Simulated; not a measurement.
# Calculated records

```cif
data_zr2ccl2
_symmetry_space_group_name_H-M 'P 1'
_symmetry_Int_Tables_number 1
_cell_length_a 3.4071
_cell_length_b 3.4071
_cell_length_c 41.3573
_cell_angle_alpha 90.000
_cell_angle_beta 90.000
_cell_angle_gamma 120.000
_cell_volume 415.78
loop_
_atom_site_label
_atom_site_type_symbol
_atom_site_fract_x
_atom_site_fract_y
_atom_site_fract_z
_atom_site_occupancy
Cl1 Cl 0.33333 0.66667 0.20553 1
Zr2 Zr 0.66667 0.33333 0.24873 1
C3 C 0.00000 0.00000 0.27774 1
Zr4 Zr 0.33333 0.66667 0.30678 1
Cl5 Cl 0.66667 0.33333 0.34984 1
Cl6 Cl 0.66667 0.33333 0.43325 1
Zr7 Zr 0.00000 0.00000 0.47632 1
C8 C 0.33333 0.66667 0.50533 1
Zr9 Zr 0.66667 0.33333 0.53435 1
Cl10 Cl 0.00000 0.00000 0.57735 1
Cl11 Cl 0.33333 0.66667 0.65022 1
Zr12 Zr 0.66667 0.33333 0.69323 1
C13 C 0.00000 0.00000 0.72226 1
Zr14 Zr 0.33333 0.66667 0.75127 1
Cl15 Cl 0.66667 0.33333 0.79447 1
_calc_subject 'Simulated STM of Zr2CCl2 MXene, 3 layers, AB'
_calc_method 'plane-wave DFT, PBE-D3(BJ), built-in PAW; Tersoff-Hamann images (and 3 further levels or steps)'
_calc_program 'unnamed code'
_calc_settings_of_one_run 'cutoff 420 eV, 24×24×1 k-mesh, Fermi-Dirac occupations, smearing width 0.05 eV, surface Zr2CCl2 MXene, 3 layers, AB, biases (-1.2, -2, -2.8, 1.2, 2, 2.8) V, heights (3.5) Å'
_calc_cost '6 runs, 12 min in all on 8 threads of Arm Neoverse N1, shared host (the runs of this entry)'
_calc_notes 'The program’s warnings: xc potential rough in thin density. The main runs have no spin polarisation; a magnetic state could lie lower and would change these results. Spin-orbit coupling is left out. The MXene’s terminations sit over the metal atoms of its far layer; the site over carbon or nitrogen, which some compounds prefer, was not run.'
_calc_work_function '4.22 eV'
_calc_filled_states_sample_bias_minus_1p2_v_setpoint_the_mean_density_at_3p5_a 'corrugation 0.24 Å, highest over Cl'
_calc_filled_states_sample_bias_minus_2_v_setpoint_the_mean_density_at_3p5_a 'corrugation 0.27 Å, highest over Cl'
_calc_filled_states_sample_bias_minus_2p8_v_setpoint_the_mean_density_at_3p5_a 'corrugation 0.27 Å, highest over Cl'
_calc_empty_states_sample_bias_plus_1p2_v_setpoint_the_mean_density_at_3p5_a 'corrugation 0.11 Å, highest over Cl'
_calc_empty_states_sample_bias_plus_2_v_setpoint_the_mean_density_at_3p5_a 'corrugation 0.075 Å, highest over Cl'
_calc_empty_states_sample_bias_plus_2p8_v_setpoint_the_mean_density_at_3p5_a 'corrugation 0.077 Å, highest over Cl'
```

[Logs are printed without paths, hosts, clocks, repeated set-up lines and the standing remarks that a program may print on its own settings, such as how far it seeks lower states.]

[Hosts, paths, dates, database ids (printed as entryN), source tags and the programs' standing remarks are cut or masked in the printed files.]
